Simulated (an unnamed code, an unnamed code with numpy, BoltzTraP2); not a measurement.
# Ba2TeS (invented, alpha-NaFeO2 type): band edges, effective masses and transport, part 3 of 4

Wanted: the gap, valleys, effective masses and constant-relaxation-time transport of Ba2TeS (invented, alpha-NaFeO2 type).

unnamed code; DFT LDA, scalar-relativistic, plane waves, PAW.

So far. Step 6 (Bands over the whole zone): On this path the gap is indirect, 1.32 eV, with the valence top at Γ and the conduction bottom at F. The least direct gap is 1.64 eV. Step 9 (Curvature at the band edges): The refined gap is 1.319 eV, 32 meV under the value on the ground-state mesh, which misses an extremum. Spin–orbit coupling is left out, and with these heavy atoms it can move the edges and change the masses.

### 10. Boltzmann transport at constant relaxation time

The bands are interpolated by star functions and summed on a fine mesh. With rigid bands and one relaxation time τ, the Seebeck coefficient is free of τ and the conductivities scale with it.

This step: DFT LDA, scalar-relativistic, plane waves, PAW (unnamed code with numpy post-processing).

This step gave:

```
hole density-of-states mass at 300 K     : 1.21 m_e, all valleys
electron density-of-states mass at 300 K : 0.99 m_e, all valleys; rough where light
gap used                                 : 1.319 eV
```

Rigid bands, constant relaxation time; rows that the mesh does not resolve are left out; y agrees with x. Transport, by row, the first 40 of 48 rows:

| T (K) | doping (cm^-3, + holes) | mu - E_VBM (eV) | S x (uV/K) | S z (uV/K) | sigma/tau x (1/(Ω m s)) | sigma/tau z (1/(Ω m s)) | kappa_e/tau x (W/(m K s)) | kappa_e/tau z (W/(m K s)) | S² sigma/tau x (W/(m K² s)) | S² sigma/tau z (W/(m K² s)) | R_H, B along z (cm³/C) | Lorenz number (1e-8 V²/K²) | conductivity mass (m_e) | minority/majority carriers | mean S with tau ~ 1/DOS (uV/K) |
| --- | --- | --- | --- | --- | --- | --- | --- | --- | --- | --- | --- | --- | --- | --- | --- |
| 300 | -1.00e21 | 1.662 | -30.2 | -31 | 6.33e19 | 5.92e19 | 4.53e14 | 4.25e14 | 5.79e10 | 5.69e10 | -0.00541 | 2.39 | 0.455 | 4.00e-30 | -16.2 |
| 300 | -3.00e20 | 1.476 | -65.4 | -65.7 | 2.07e19 | 1.92e19 | 1.41e14 | 1.31e14 | 8.87e10 | 8.29e10 | -0.0178 | 2.27 | 0.418 | 1.70e-26 | -41.6 |
| 300 | -1.00e20 | 1.39 | -120.6 | -121.6 | 7.21e18 | 6.64e18 | 4.53e13 | 4.16e13 | 1.05e11 | 9.82e10 | -0.0532 | 2.09 | 0.401 | 1.50e-24 | -85.9 |
| 300 | -3.00e19 | 1.335 | -204.3 | -206 | 2.22e18 | 2.03e18 | 1.29e13 | 1.18e13 | 9.28e10 | 8.61e10 | -0.177 | 1.94 | 0.392 | 4.10e-23 | -162.2 |
| 300 | -1.00e19 | 1.3 | -292.5 | -294.3 | 7.48e17 | 6.80e17 | 4.21e12 | 3.85e12 | 6.40e10 | 5.89e10 | -0.529 | 1.88 | 0.388 | 4.90e-22 | -247.4 |
| 300 | -3.00e18 | 1.266 | -393.9 | -395.8 | 2.25e17 | 2.04e17 | 1.25e12 | 1.14e12 | 3.50e10 | 3.20e10 | -1.76 | 1.85 | 0.387 | 6.00e-21 | -347.5 |
| 300 | -1.00e18 | 1.237 | -487.9 | -489.8 | 7.52e16 | 6.82e16 | 4.15e11 | 3.79e11 | 1.79e10 | 1.64e10 | -5.28 | 1.85 | 0.387 | 5.60e-20 | -441.2 |
| 300 | -1.00e17 | 1.177 | -686 | -687.9 | 7.52e15 | 6.82e15 | 4.15e10 | 3.79e10 | 3.54e9 | 3.23e9 | -52.8 | 1.84 | 0.387 | 5.60e-18 | -639.1 |
| 300 | 1.00e17 | 0.1502 | 723.4 | 714.8 | 4.60e15 | 2.95e15 | 2.55e10 | 1.62e10 | 2.41e9 | 1.51e9 | 73.5 | 1.84 | 0.696 | 5.60e-18 | 659.1 |
| 300 | 1.00e18 | 0.0905 | 525.2 | 516.7 | 4.60e16 | 2.94e16 | 2.55e11 | 1.62e11 | 1.27e10 | 7.86e9 | 7.35 | 1.84 | 0.696 | 5.60e-20 | 461.1 |
| 300 | 3.00e18 | 0.0616 | 431 | 422.7 | 1.38e17 | 8.81e16 | 7.65e11 | 4.86e11 | 2.56e10 | 1.57e10 | 2.45 | 1.85 | 0.697 | 6.10e-21 | 367.3 |
| 300 | 1.00e19 | 0.0288 | 329 | 321.1 | 4.58e17 | 2.91e17 | 2.56e12 | 1.62e12 | 4.96e10 | 3.00e10 | 0.73 | 1.86 | 0.7 | 5.20e-22 | 266.5 |
| 300 | 3.00e19 | -0.0041 | 239.1 | 232.3 | 1.36e18 | 8.52e17 | 7.74e12 | 4.87e12 | 7.77e10 | 4.60e10 | 0.241 | 1.9 | 0.71 | 4.80e-23 | 179.3 |
| 300 | 1.00e20 | -0.0497 | 150.2 | 146.5 | 4.34e18 | 2.64e18 | 2.63e13 | 1.62e13 | 9.79e10 | 5.68e10 | 0.0712 | 2.02 | 0.747 | 2.50e-24 | 95.5 |
| 300 | 3.00e20 | -0.1114 | 89.8 | 88.8 | 1.16e19 | 6.95e18 | 7.79e13 | 4.60e13 | 9.34e10 | 5.48e10 | 0.0232 | 2.23 | 0.841 | 7.60e-26 | 39.4 |
| 300 | 1.00e21 | -0.2157 | 56 | 49.2 | 3.07e19 | 1.79e19 | 2.29e14 | 1.24e14 | 9.62e10 | 4.34e10 | 0.00602 | 2.45 | 1.07 | 4.00e-28 | 2 |
| 600 | -1.00e21 | 1.655 | -59.9 | -61.2 | 6.25e19 | 5.87e19 | 8.52e14 | 8.03e14 | 2.24e11 | 2.19e11 | -0.00542 | 2.27 | 0.46 | 1.50e-15 | -34 |
| 600 | -3.00e20 | 1.462 | -119.5 | -120.3 | 2.03e19 | 1.89e19 | 2.52e14 | 2.35e14 | 2.90e11 | 2.73e11 | -0.0179 | 2.07 | 0.426 | 2.00e-13 | -83.1 |
| 600 | -1.00e20 | 1.361 | -195 | -196.1 | 7.00e18 | 6.47e18 | 8.13e13 | 7.54e13 | 2.66e11 | 2.49e11 | -0.0535 | 1.94 | 0.413 | 4.40e-12 | -151.5 |
| 600 | -3.00e19 | 1.282 | -290.8 | -292 | 2.13e18 | 1.96e18 | 2.39e13 | 2.21e13 | 1.80e11 | 1.67e11 | -0.178 | 1.87 | 0.408 | 6.70e-11 | -243.6 |
| 600 | -1.00e19 | 1.22 | -383 | -384.4 | 7.13e17 | 6.56e17 | 7.90e12 | 7.30e12 | 1.05e11 | 9.70e10 | -0.534 | 1.85 | 0.406 | 6.70e-10 | -334.6 |
| 600 | -3.00e18 | 1.156 | -485.9 | -487.3 | 2.14e17 | 1.97e17 | 2.36e12 | 2.18e12 | 5.06e10 | 4.68e10 | -1.78 | 1.84 | 0.405 | 7.60e-9 | -437.1 |
| 600 | -1.00e18 | 1.099 | -580.3 | -581.7 | 7.15e16 | 6.58e16 | 7.88e11 | 7.27e11 | 2.41e10 | 2.22e10 | -5.33 | 1.84 | 0.405 | 6.90e-8 | -531.4 |
| 600 | -1.00e17 | 0.9797 | -778.6 | -780 | 7.15e15 | 6.58e15 | 7.88e10 | 7.28e10 | 4.33e9 | 4.00e9 | -53.3 | 1.84 | 0.405 | 7.00e-6 | -729.6 |
| 600 | 1.00e17 | 0.3658 | 832.6 | 823.2 | 3.86e15 | 2.33e15 | 4.73e10 | 2.56e10 | 2.68e9 | 1.58e9 | 71.4 | 1.99 | 0.841 | 7.00e-6 | 753 |
| 600 | 1.00e18 | 0.2466 | 634.3 | 624.9 | 3.86e16 | 2.33e16 | 4.71e11 | 2.54e11 | 1.55e10 | 9.08e9 | 7.14 | 1.99 | 0.841 | 7.00e-8 | 554.8 |
| 600 | 3.00e18 | 0.1896 | 539.8 | 530.5 | 1.16e17 | 6.97e16 | 1.41e12 | 7.62e11 | 3.37e10 | 1.96e10 | 2.38 | 1.99 | 0.842 | 7.70e-9 | 460.3 |
| 600 | 1.00e19 | 0.1265 | 436.9 | 427.5 | 3.84e17 | 2.31e17 | 4.71e12 | 2.54e12 | 7.34e10 | 4.23e10 | 0.713 | 1.99 | 0.845 | 6.80e-10 | 357.4 |
| 600 | 3.00e19 | 0.0673 | 344.4 | 335.1 | 1.14e18 | 6.85e17 | 1.41e13 | 7.57e12 | 1.36e11 | 7.70e10 | 0.237 | 2.01 | 0.853 | 7.20e-11 | 264.9 |
| 600 | 1.00e20 | -0.003 | 248.1 | 238.7 | 3.70e18 | 2.20e18 | 4.70e13 | 2.48e13 | 2.27e11 | 1.25e11 | 0.0702 | 2.06 | 0.882 | 5.60e-12 | 168.2 |
| 600 | 3.00e20 | -0.0796 | 172.2 | 161.4 | 1.03e19 | 5.99e18 | 1.38e14 | 7.02e13 | 3.05e11 | 1.56e11 | 0.0226 | 2.17 | 0.956 | 4.20e-13 | 90 |
| 600 | 1.00e21 | -0.19 | 115.2 | 96.7 | 2.87e19 | 1.58e19 | 4.07e14 | 1.96e14 | 3.81e11 | 1.47e11 | 0.00601 | 2.3 | 1.16 | 1.50e-14 | 25.6 |
| 900 | -1.00e21 | 1.643 | -87.3 | -88.9 | 6.14e19 | 5.78e19 | 1.18e15 | 1.12e15 | 4.69e11 | 4.57e11 | -0.00544 | 2.15 | 0.468 | 1.70e-10 | -52.8 |
| 900 | -3.00e20 | 1.438 | -160.8 | -162 | 1.98e19 | 1.85e19 | 3.49e14 | 3.28e14 | 5.12e11 | 4.84e11 | -0.018 | 1.96 | 0.437 | 8.20e-9 | -117.9 |
| 900 | -1.00e20 | 1.316 | -244 | -245.3 | 6.78e18 | 6.29e18 | 1.14e14 | 1.07e14 | 4.04e11 | 3.79e11 | -0.0538 | 1.87 | 0.426 | 1.20e-7 | -196.7 |
| 900 | -3.00e19 | 1.209 | -343.3 | -344.7 | 2.05e18 | 1.90e18 | 3.38e13 | 3.16e13 | 2.42e11 | 2.26e11 | -0.179 | 1.84 | 0.422 | 1.60e-6 | -293.9 |
| 900 | -1.00e19 | 1.12 | -436.7 | -438.1 | 6.87e17 | 6.36e17 | 1.13e13 | 1.05e13 | 1.31e11 | 1.22e11 | -0.537 | 1.83 | 0.421 | 1.50e-5 | -386.6 |
| 900 | -3.00e18 | 1.025 | -539.8 | -541.3 | 2.06e17 | 1.91e17 | 3.42e12 | 3.18e12 | 6.01e10 | 5.60e10 | -1.79 | 1.84 | 0.42 | 1.70e-4 | -489.6 |
| 900 | -1.00e18 | 0.9397 | -633 | -635 | 6.89e16 | 6.38e16 | 1.28e12 | 1.14e12 | 2.76e10 | 2.57e10 | -5.35 | 2.04 | 0.42 | 0.0015 | -583.5 |
| 900 | -1.00e17 | 0.7705 | -723 | -762.1 | 8.23e15 | 7.46e15 | 1.46e12 | 8.78e11 | 4.30e9 | 4.33e9 | -41.2 | 17.6 | - | 0.12 | -731.5 |

Mean of the diagonal. Table of Seebeck coefficient by p-type doping:

```csv
p-type doping (cm^-3),300 K (μV/K),600 K (μV/K),900 K (μV/K)
1.0e17,720,829,453
1.0e18,522,631,700
3.0e18,428,537,612
1.0e19,326,434,510
3.0e19,237,341,416
1.0e20,149,245,317
3.0e20,89.4,169,233
1.0e21,53.8,109,156
```

The density of states has structure finer than the step of the table below, so its rows give means over 0.2 eV, whole bins alone (the curve runs from -1.5 to 2.8 eV). Peaks (eV: height): -1.46: 14.8, -1.06: 8.63, -0.90: 12.6.

The density of states by energy, zero at the valence-band maximum; means over each step:

| energy (eV) | density of states (states/eV/cell) |
| --- | --- |
| -1.4 | 6.95 |
| -1.2 | 3.42 |
| -1.0 | 8.11 |
| -0.8 | 7.08 |
| -0.6 | 5.26 |
| -0.4 | 4.33 |
| -0.2 | 1.25 |
| 0.0 | 0.153 |
| 0.2 | 0 |
| 0.4 | 0 |
| 0.6 | 0 |
| 0.8 | 0 |
| 1.0 | 0 |
| 1.2 | 0 |
| 1.4 | 0.253 |
| 1.6 | 0.574 |
| 1.8 | 0.841 |
| 2.0 | 1.11 |
| 2.2 | 1.46 |
| 2.4 | 1.76 |
| 2.6 | 1.67 |

Settings: bands on 18×18×18 points, 3245 star functions (5 a point), sums on 120×120×120; no shift of the gap.

The thermal density-of-states mass of electrons, 0.99 mₑ, agrees with 0.97 mₑ from the curvature and the valley count.

### 11. BoltzTraP2

A public code on the same bands checks the own sums.

This step: DFT LDA, scalar-relativistic, plane waves, PAW; rigid bands, constant relaxation time (BoltzTraP2 26.3.1).

Run with:

```sh
$ btp2 -vv -n 2 interpolate -m 8 -e -0.1 -E 0.1 boltztrap.boltztrap
$ btp2 -vv -n 2 integrate interpolation.bt2 300:1000:300
```

Numbers of over 12 decimals in the logs are rounded to 6 here.

Log:

```text
[... loader messages cut ...]
INFO    │ successfully loaded a VASP calculation
INFO    │ Fermi energy: 0.275194
INFO    │ Number of independent second-order linear response tensors: 2
INFO    │ Nvalence (before BANDANA) = 42.0
INFO    │ BANDANA output
INFO    │ 15 0.157230 0.183938 True
INFO    │ 16 0.182106 0.197018 True
INFO    │ 17 0.189407 0.201737 True
INFO    │ 18 0.195966 0.239068 True
INFO    │ 19 0.211503 0.250951 True
INFO    │ 20 0.215627 0.250951 True
INFO    │ 21 0.299438 0.372559 True
INFO    │ 22 0.347492 0.412091 True
INFO    │ 23 0.361299 0.435634 True
INFO    │ 24 0.365265 0.447396 True
INFO    │ Nvalence (after BANDANA chops off low and high lying bands) = 12.0
INFO    │ there are 580 irreducible k points in the input
INFO    │ 4640 irreducible k points have been requested
INFO    │ 12 unique rotations
INFO    │ 55680 total k points in the sphere
INFO    │ 4853 irreducible k points have been generated
INFO    │ the interpolation took 1.94 s
INFO    │ about to save the results to <dir>
INFO    │ saving the results took 0.262 s
INFO    │ successfully loaded a BT2 calculation
INFO    │ Fermi energy: 0.275194
INFO    │ sucessfully loaded interpolation.bt2
INFO    │ rebuilding the bands took 1.14 s
INFO    │ computing the DOS took 1.42 s
INFO    │ smoothing the DOS took 0.000646 s
INFO    │ Temperatures: [300. 600. 900.]
INFO    │ Fermi level from DFT: 0.275194
INFO    │ Refined Fermi level: 0.275095
INFO    │ Intrinsic chemical potential for each T: [0.2750952 0.2750952 0.2750952]
INFO    │ Chemical potentials: [0.1835539  0.1840282  0.18450251 0.18497682 0.18545112 0.18592543
INFO    │  ...
INFO    │ computing the FD moments took 0.156 s
INFO    │ trace output file: interpolation.trace
INFO    │ conductivity/seebeck output file: interpolation.condtens
INFO    │ Hall coefficient output file: interpolation.halltens
INFO    │ JSON output file: interpolation.btj
```

The job ended after 9.3 s (2 threads of Arm Neoverse V1, shared host; peak memory 1.3 GiB).

(Part 3 of 4 ends here.)

[Launcher and loader lines and one remark on files are left out of these logs.]

[Logs are printed without paths, hosts, clocks, repeated set-up lines and the standing remarks that a program may print on its own settings, such as how far it seeks lower states.]

[Hosts, paths, dates, database ids (printed as entryN), source tags and the programs' standing remarks are cut or masked in the printed files.]
